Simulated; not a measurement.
# Scatterers in a C chain started as a zigzag, part 2 of 3

Aim: how strongly do single defects scatter electrons in this chain?

DFT LDA, plane waves, PAW; relaxation of a chain's period (the session's first sound run).

So far. Step 2 (Relaxation of atoms and period): The cell's length comes to 2.550 Å with no moment. The two atoms stand evenly on a line, so the true period is half of it.

### 3. The perfect wire

This step: DFT LDA, plane waves, PAW; channels and complex bands of a perfect chain.

At the relaxed period the Bloch states of the perfect chain are found at each energy: those that move forward count the open channels, and those that decay describe how a disturbance dies away inside the wire itself. An energy step of 0.035 eV is under the 0.039 eV that the program asks for its thermal average at 300 K.

Contents of input.yaml:

```yaml
crystal:
  lattice:
    - [9.0, 0.0, 0.0]
    - [0.0, 7.5, 0.0]
    - [0.0, 0.0, 2.5504813098]
  atoms:
    - { symbol: C, position: [0.499999703, 0.5, 0.0] }
    - { symbol: C, position: [0.500000297, 0.5, 0.5] }
kpoints:
  mp_grid: { grid: [1, 1, 32] }
scf:
  occupations: { method: fermi_dirac, width: 0.05 }
hamiltonian:
  xc: lda
output:
  transmission:
    e_range: [-2, 2]
    de: 0.035
    kmesh: [1, 1]
    reduced_basis: true
    leads: [[0, 0]]
```

Run with:

```console
dft run input.yaml --threads 4 --pin off --max-ram 8192MiB --backend cpu --events-out ev --progress --plain --runs-dir out
```

Numbers of over 12 decimals in the logs are rounded to 6 here.

The log of the run:

```text
Warning: the atoms were moved onto the symmetric positions of the space group found under crystal.symmetry.tolerance 1.0e-5 (fractional; no operation is sought that the atoms, as they stand in a round, miss by more than twice it, and no atom is moved by as much as it), and the run uses the moved positions. Before a round's move an operation carried an atom to 5.35e-6 Å from where it should land, the largest such dist [...]
[...]
Crystal: 2 atoms, lattice volume = 172.157 Å³
Basis set: ecut = 420 eV, 3375 PW (Γ)
Bands: 8, of which v1, the nominal top of the filled ones, is band 4 counted from 1 (3 counted from 0)
Symmetry: 16 space group operations
[...]
k-points: 17 of 32
[...]
SCF iter   1: F=—  HF=-483.548788 eV  |F-HF|=—  |Δ(HF+E_count)|=         —  Δρ=4.23e-3  dr2=1.13e-2  ethr=1.77e-3  ⟨swp⟩=5.1  Hψ=980  notcnv=0
[...]
SCF iter   6: F=-483.552450 eV  HF=-483.552450 eV  |F-HF|=4.71e-11  |Δ(HF+E_count)|=   3.46e-9  Δρ=1.73e-7  dr2=7.04e-11  ethr=2.06e-11  ⟨swp⟩=2.1  Hψ=612  notcnv=0
SCF 1 converged in 6 iterations: F = -483.552450 eV  dr2 = 7.04e-11
[...]
transmission: 4 of 24 steps passed
transmission: 8 of 24 steps passed
[...]
transmission: 24 of 24 steps passed
SCF converged after 6 iterations
Free energy (F): -483.552450 eV
[...]
Internal energy: -483.543785 eV  (E = F + TS)
E sigma→0 (E₀):  -483.548118 eV
Entropy (-TS):   -0.008665 eV (-4.333 meV/atom)
Fermi energy:    -4.247810 eV
[...]
--- Band table (eV; the first three rows and the last of 17) ---
[...]
--- Transmission ---
  basis      : 595 plane waves across, 4 finite elements along
  points     : 1, standing for a mesh of 1 x 1
  filling    : by the input's occupations and mesh, since the crystals that have channels conduct as metals do. If one of these is a semiconductor, that mesh has misplaced its level
  energies   : 115 from -2.000000 to 1.990000 eV about the Fermi level, 0.035000 eV apart; the leads are filled to 0.000000 eV, and channels, transmission and decay are at -0.005000 eV
  crystal 0  : C2, at the sites [0, 0], period 2.5505 Å: whole cells are its period
    offset         : up to 0.0000 Å between an atom of the period and one for which it stands
    filled         : 1.1 meV over the level at which it is neutral
    channels       : 2.000000e0 a spin
    conductance    : 2.2957e14 S/m² at 300 K; may be off by some 0.0 % by where its bands' edges are placed, 0.0 % from the distance to neutral
```

The job ended after 5.1 s (4 threads of Intel Xeon Platinum 8488C (Sapphire Rapids), shared host; peak memory 0.5 GiB).

Reading the cycles: dr2 is the Hartree energy of the density residual (eV), the measure of convergence; HF is the Harris–Foulkes estimate of the energy, which meets the free energy F at convergence.

Numbers from this step:

```yaml
channels_at_the_energy_nearest_the_fermi_level_one_spin: 2
conductance_of_the_lead_as_this_run_defines_it: 2.000 G₀
band_gap: 0 eV
```

The open channels of the lead, one spin stays at 2 for energy from -2 to 1.99 eV.

The slowest values at each energy, most degenerate partners merged, listed up to 1.5 1/Å. Table of Im kz of the slowest decaying states by energy, zero at the Fermi level:

| energy (eV) | decay 1 (Å⁻¹) | decay 2 (Å⁻¹) | decay 3 (Å⁻¹) | decay 4 (Å⁻¹) |
| --- | --- | --- | --- | --- |
| -2.000 | 0.924 | 1.32 | 1.48 | 1.48 |
| -1.790 | 0.926 | 1.30 | 1.46 | 1.46 |
| -1.615 | 0.928 | 1.28 | 1.45 | 1.45 |
| -1.405 | 0.930 | 1.25 | 1.43 | 1.43 |
| -1.195 | 0.931 | 1.23 | 1.41 | 1.41 |
| -0.985 | 0.932 | 1.21 | 1.39 | 1.39 |
| -0.810 | 0.932 | 1.19 | 1.37 | 1.37 |
| -0.600 | 0.932 | 1.16 | 1.35 | 1.35 |
| -0.390 | 0.931 | 1.14 | 1.33 | 1.33 |
| -0.215 | 0.930 | 1.12 | 1.31 | 1.32 |
| -0.005 | 0.929 | 1.09 | 1.29 | 1.29 |
| 0.205 | 0.927 | 1.07 | 1.27 | 1.27 |
| 0.415 | 0.925 | 1.04 | 1.25 | 1.25 |
| 0.590 | 0.922 | 1.02 | 1.23 | 1.23 |
| 0.800 | 0.919 | 0.989 | 1.21 | 1.21 |
| 1.010 | 0.915 | 0.960 | 1.18 | 1.19 |
| 1.185 | 0.912 | 0.935 | 1.16 | 1.17 |
| 1.395 | 0.904 | 0.907 | 1.14 | 1.14 |
| 1.605 | 0.871 | 0.902 | 1.11 | 1.12 |
| 1.815 | 0.838 | 0.897 | 1.09 | 1.09 |

By hand: the program gives 2.2957 × 10^14 S/m² over the cell's cross-section of 67.50 Å² = 6.750 × 10^-19 m², so one cell conducts 1.550 × 10^-4 S. Divided by G0 = 2e²/h = 7.748 × 10^-5 S this is 2.00 G0, a resistance of 6.45 kΩ.

At the computed energy nearest the Fermi level there are 2 channels a spin, and the thermal average gives 2.00 G₀.

### 4. Relaxation of the scattering region

This step: DFT LDA, plane waves, PAW; relaxation of a junction in a chain, ends held.

System of this step: C chain started as a zigzag, one C replaced by B. The cell holds 18 atoms: 17 C and 1 B. Its edges and angles: a = 9.000 Å, b = 7.500 Å, c = 22.954 Å, α = 90.0°, β = 90.0°, γ = 90.0°. Regions: held atoms, 12 atoms (12 C); free atoms, 6 atoms (5 C and 1 B). Vacuum lies along a and b. The structure's axis is c.

6 atoms at the defect are free to relax, while 12 stay where the perfect chain has them, so that the ends still repeat as a lead.

Contents of input.yaml:

```yaml
crystal:
  lattice:
    - [9.0, 0.0, 0.0]
    - [0.0, 7.5, 0.0]
    - [0.0, 0.0, 22.9543317883]
  atoms:
    - { symbol: C, position: [0.499999703, 0.5, 0.0] }
    - { symbol: C, position: [0.500000297, 0.5, 0.055555556] }
    - { symbol: C, position: [0.499999703, 0.5, 0.111111111] }
    - { symbol: C, position: [0.500000297, 0.5, 0.166666667] }
    - { symbol: C, position: [0.499999703, 0.5, 0.222222222] }
    - { symbol: C, position: [0.500000297, 0.5, 0.277777778] }
    - { symbol: C, position: [0.499999703, 0.5, 0.333333333] }
    - { symbol: C, position: [0.500000297, 0.5, 0.388888889] }
    - { symbol: B, position: [0.499999703, 0.5, 0.444444444] }
    - { symbol: C, position: [0.500000297, 0.5, 0.5] }
    - { symbol: C, position: [0.499999703, 0.5, 0.555555556] }
    - { symbol: C, position: [0.500000297, 0.5, 0.611111111] }
    - { symbol: C, position: [0.499999703, 0.5, 0.666666667] }
    - { symbol: C, position: [0.500000297, 0.5, 0.722222222] }
    - { symbol: C, position: [0.499999703, 0.5, 0.777777778] }
    - { symbol: C, position: [0.500000297, 0.5, 0.833333333] }
    - { symbol: C, position: [0.499999703, 0.5, 0.888888889] }
    - { symbol: C, position: [0.500000297, 0.5, 0.944444444] }
kpoints:
  mp_grid: { grid: [1, 1, 3] }
scf:
  occupations: { method: fermi_dirac, width: 0.05 }
hamiltonian:
  xc: lda
relax:
  constraints: [{ sites: [0, 1, 2, 3, 4, 5, 12, 13, 14, 15, 16, 17] }]
  f_tol: 0.03
  max_steps: 40
```

The log of the run:

```text
[...]
Warning: crystal.symmetry: narrowed to the stabiliser of the relax constraints — unitary ops 8 → 4; lowered at sites 5, 11 (the operations that carried what is held of a site onto what its image site leaves free; the constrained walk keeps no symmetry that its constraints do not admit)
[...]
Crystal: 18 atoms, lattice volume = 1549.417 Å³
Basis set: ecut = 420 eV, 30291 PW (Γ)
Bands: 54, of which v1, the nominal top of the filled ones, is band 36 counted from 1 (35 counted from 0)
Symmetry: 4 space group operations
k-points: 2 of 3 (time reversal used)
[...]
SCF iter   1: F=—  HF=-4257.876476 eV  |F-HF|=—  |Δ(HF+E_count)|=         —  Δρ=4.39e-3  dr2=3.22e-1  ethr=1.77e-3  ⟨swp⟩=16.0  Hψ=835  notcnv=0  defer=10
[...]
SCF iter   7: F=-4257.878391 eV  HF=-4257.878392 eV  |F-HF|=8.69e-7  |Δ(HF+E_count)|=   3.18e-5  Δρ=1.46e-5  dr2=7.70e-6  ethr=3.17e-8  ⟨swp⟩=4.0  Hψ=320  notcnv=0
SCF 1 converged in 7 iterations: F = -4257.878391 eV  dr2 = 7.70e-6
[...]
relax step   1: F+E_penalty+E_count = -4257.87839143 eV  Δ(F+E_penalty+E_count) = +0.000e0 eV  max|allowed force component| = 7.838e0 eV/Å  Δτ_max = 0.0000 Å  (7 SCF iters, dr2 threshold 2.25e-5 eV, accepted)
[...]
SCF iter   7: F=-4258.407444 eV  HF=-4258.407446 eV  |F-HF|=1.86e-6  |Δ(HF+E_count)|=   4.13e-5  Δρ=2.98e-5  dr2=2.18e-5  ethr=1.41e-7  ⟨swp⟩=3.0  Hψ=341  notcnv=0
SCF 2 converged in 7 iterations: F = -4258.407444 eV  dr2 = 2.18e-5
[...]
relax step   2: F+E_penalty+E_count = -4258.40744375 eV  Δ(F+E_penalty+E_count) = -5.291e-1 eV  max|allowed force component| = 1.675e0 eV/Å  Δτ_max = 0.0741 Å  (7 SCF iters, dr2 threshold 1.00e-4 eV, accepted)
SCF iter   1: F=—  HF=-4258.443398 eV  |F-HF|=—  |Δ(HF+E_count)|=         —  Δρ=1.37e-3  dr2=5.78e-2  ethr=7.09e-4  ⟨swp⟩=3.0  Hψ=213  notcnv=0  defer=26
[...]
SCF iter   6: F=-4258.430228 eV  HF=-4258.430232 eV  |F-HF|=3.79e-6  |Δ(HF+E_count)|=   1.71e-5  Δρ=2.68e-5  dr2=2.01e-5  ethr=1.41e-7  ⟨swp⟩=2.5  Hψ=329  notcnv=0
SCF 3 converged in 6 iterations: F = -4258.430228 eV  dr2 = 2.01e-5
[...]
relax step   3: F+E_penalty+E_count = -4258.43022839 eV  Δ(F+E_penalty+E_count) = -2.278e-2 eV  max|allowed force component| = 8.424e-2 eV/Å  Δτ_max = 0.0181 Å  (6 SCF iters, dr2 threshold 1.00e-4 eV, accepted)
SCF iter   1: F=—  HF=-4258.430451 eV  |F-HF|=—  |Δ(HF+E_count)|=         —  Δρ=6.96e-5  dr2=1.38e-4  ethr=1.61e-6  ⟨swp⟩=2.5  Hψ=146  notcnv=0  defer=26
[...]
SCF iter   6: F=-4258.430308 eV  HF=-4258.430308 eV  |F-HF|=2.38e-8  |Δ(HF+E_count)|=   2.30e-7  Δρ=9.75e-7  dr2=2.81e-8  ethr=1.41e-10  ⟨swp⟩=4.0  Hψ=320  notcnv=0
SCF 4 converged in 6 iterations: F = -4258.430308 eV  dr2 = 2.81e-8
[...]
relax step   4: F+E_penalty+E_count = -4258.43030775 eV  Δ(F+E_penalty+E_count) = -7.936e-5 eV  max|allowed force component| = 2.870e-2 eV/Å  Δτ_max = 0.0006 Å  (6 SCF iters, accepted)
SCF converged after 6 iterations
Free energy (F): -4258.430308 eV
[...]
Internal energy: -4258.342087 eV  (E = F + TS)
E sigma→0 (E₀):  -4258.386197 eV
Entropy (-TS):   -0.088221 eV (-4.901 meV/atom)
Fermi energy:    -4.381487 eV
[...]
--- Forces (eV/Å), atoms counted from 1 ---
  atom   1  C      0.00000000    -0.00000000    -0.00304911
  atom   2  C      0.00000000    -0.00000000    -0.12677423
  atom   3  C     -0.00000000     0.00000000     0.27082231
  atom   4  C      0.00000000    -0.00000000    -0.43849519
  atom   5  C     -0.00000000     0.00000000     0.65597330
  atom   6  C      0.00000000    -0.00000000    -2.72109587
  atom   7  C      0.00000000     0.00000000    -0.00057756
  atom   8  C     -0.00000000     0.00000000     0.01750565
  atom   9  B      0.00000000    -0.00000000    -0.02870150
  atom  10  C     -0.00000000    -0.00000000     0.02103803
  atom  11  C      0.00000000    -0.00000000    -0.01627207
  atom  12  C     -0.00000000    -0.00000000     0.00429736
  atom  13  C     -0.00000000    -0.00000000     1.67335367
  atom  14  C     -0.00000000     0.00000000     1.06992252
  atom  15  C      0.00000000    -0.00000000    -0.68585183
  atom  16  C     -0.00000000     0.00000000     0.45046784
  atom  17  C      0.00000000    -0.00000000    -0.27722847
  atom  18  C     -0.00000000    -0.00000000     0.13462787
  max |Σ_I F_I| component: 3.73e-5 eV/Å
--- Relaxed structure (4 steps of the walk, 4 accepted, 0 SCFs on fresh bases) ---
  F+E_penalty+E_count = -4258.43030775 eV   max|allowed force component| = 2.870e-2 eV/Å
  atoms:
    - { symbol: C, position: [0.5, 0.500000, -5.555553914281407e-11] }
    - { symbol: C, position: [0.5, 0.500000, 0.055556] }
    - { symbol: C, position: [0.5, 0.500000, 0.111111] }
    - { symbol: C, position: [0.5, 0.500000, 0.166667] }
    - { symbol: C, position: [0.5, 0.500000, 0.222222] }
    - { symbol: C, position: [0.5, 0.500000, 0.277778] }
    - { symbol: C, position: [0.5, 0.500000, 0.332485] }
    - { symbol: C, position: [0.5, 0.500000, 0.386425] }
    - { symbol: B, position: [0.5, 0.500000, 0.445174] }
    - { symbol: C, position: [0.5, 0.500000, 0.504044] }
    - { symbol: C, position: [0.5, 0.500000, 0.557841] }
    - { symbol: C, position: [0.5, 0.500000, 0.612757] }
    - { symbol: C, position: [0.5, 0.500000, 0.666667] }
    - { symbol: C, position: [0.5, 0.500000, 0.722222] }
    - { symbol: C, position: [0.5, 0.500000, 0.777778] }
    - { symbol: C, position: [0.5, 0.500000, 0.833333] }
    - { symbol: C, position: [0.5, 0.500000, 0.888889] }
    - { symbol: C, position: [0.5, 0.500000, 0.944444] }
```

Wall time 8.3 s (4 threads); peak memory 1.2 GiB; 30 s of CPU time.

Step by step:

| step | energy less that of the first step (eV) | largest force component (eV/Å) |
| --- | --- | --- |
| 1 | 0.0000 | 7.8376 |
| 2 | -0.5291 | 1.6753 |
| 3 | -0.5518 | 0.0842 |
| 4 | -0.5519 | 0.0287 |

The atoms that moved most (Å):

| atom | dx | dy | dz | length |
| --- | --- | --- | --- | --- |
| C10 | 0.000 | 0.000 | 0.093 | 0.093 |
| C8 | 0.000 | 0.000 | -0.057 | 0.057 |
| C11 | 0.000 | 0.000 | 0.052 | 0.052 |
| C12 | 0.000 | 0.000 | 0.038 | 0.038 |
| C7 | 0.000 | 0.000 | -0.019 | 0.019 |
| B9 | 0.000 | 0.000 | 0.017 | 0.017 |

Final coordinates:

```cif
data_structure
_symmetry_space_group_name_H-M 'P 1'
_symmetry_Int_Tables_number 1
_cell_length_a 9.0000
_cell_length_b 7.5000
_cell_length_c 22.9543
_cell_angle_alpha 90.000
_cell_angle_beta 90.000
_cell_angle_gamma 90.000
_cell_volume 1549.42
loop_
_atom_site_label
_atom_site_type_symbol
_atom_site_fract_x
_atom_site_fract_y
_atom_site_fract_z
_atom_site_occupancy
C1 C 0.50000 0.50000 0.00000 1
C2 C 0.50000 0.50000 0.05556 1
C3 C 0.50000 0.50000 0.11111 1
C4 C 0.50000 0.50000 0.16667 1
C5 C 0.50000 0.50000 0.22222 1
C6 C 0.50000 0.50000 0.27778 1
C7 C 0.50000 0.50000 0.33248 1
C8 C 0.50000 0.50000 0.38643 1
B9 B 0.50000 0.50000 0.44517 1
C10 C 0.50000 0.50000 0.50404 1
C11 C 0.50000 0.50000 0.55784 1
C12 C 0.50000 0.50000 0.61276 1
C13 C 0.50000 0.50000 0.66667 1
C14 C 0.50000 0.50000 0.72222 1
C15 C 0.50000 0.50000 0.77778 1
C16 C 0.50000 0.50000 0.83333 1
C17 C 0.50000 0.50000 0.88889 1
C18 C 0.50000 0.50000 0.94444 1
```

This step gave:

| Item | Value |
| --- | --- |
| energy at zero smearing | -4258.3862 eV |

The largest force component on a free atom ends at 0.029 eV/Å, under the limit of 0.03. B ends nearest to C at 1.35 Å and C at 1.35 Å.

[end of part 2 of 3]

[Logs are printed without paths, hosts, clocks, repeated set-up lines and the standing remarks that a program may print on its own settings, such as how far it seeks lower states.]

[Hosts, paths, dates, database ids (printed as entryN), source tags and the programs' standing remarks are cut or masked in the printed files.]
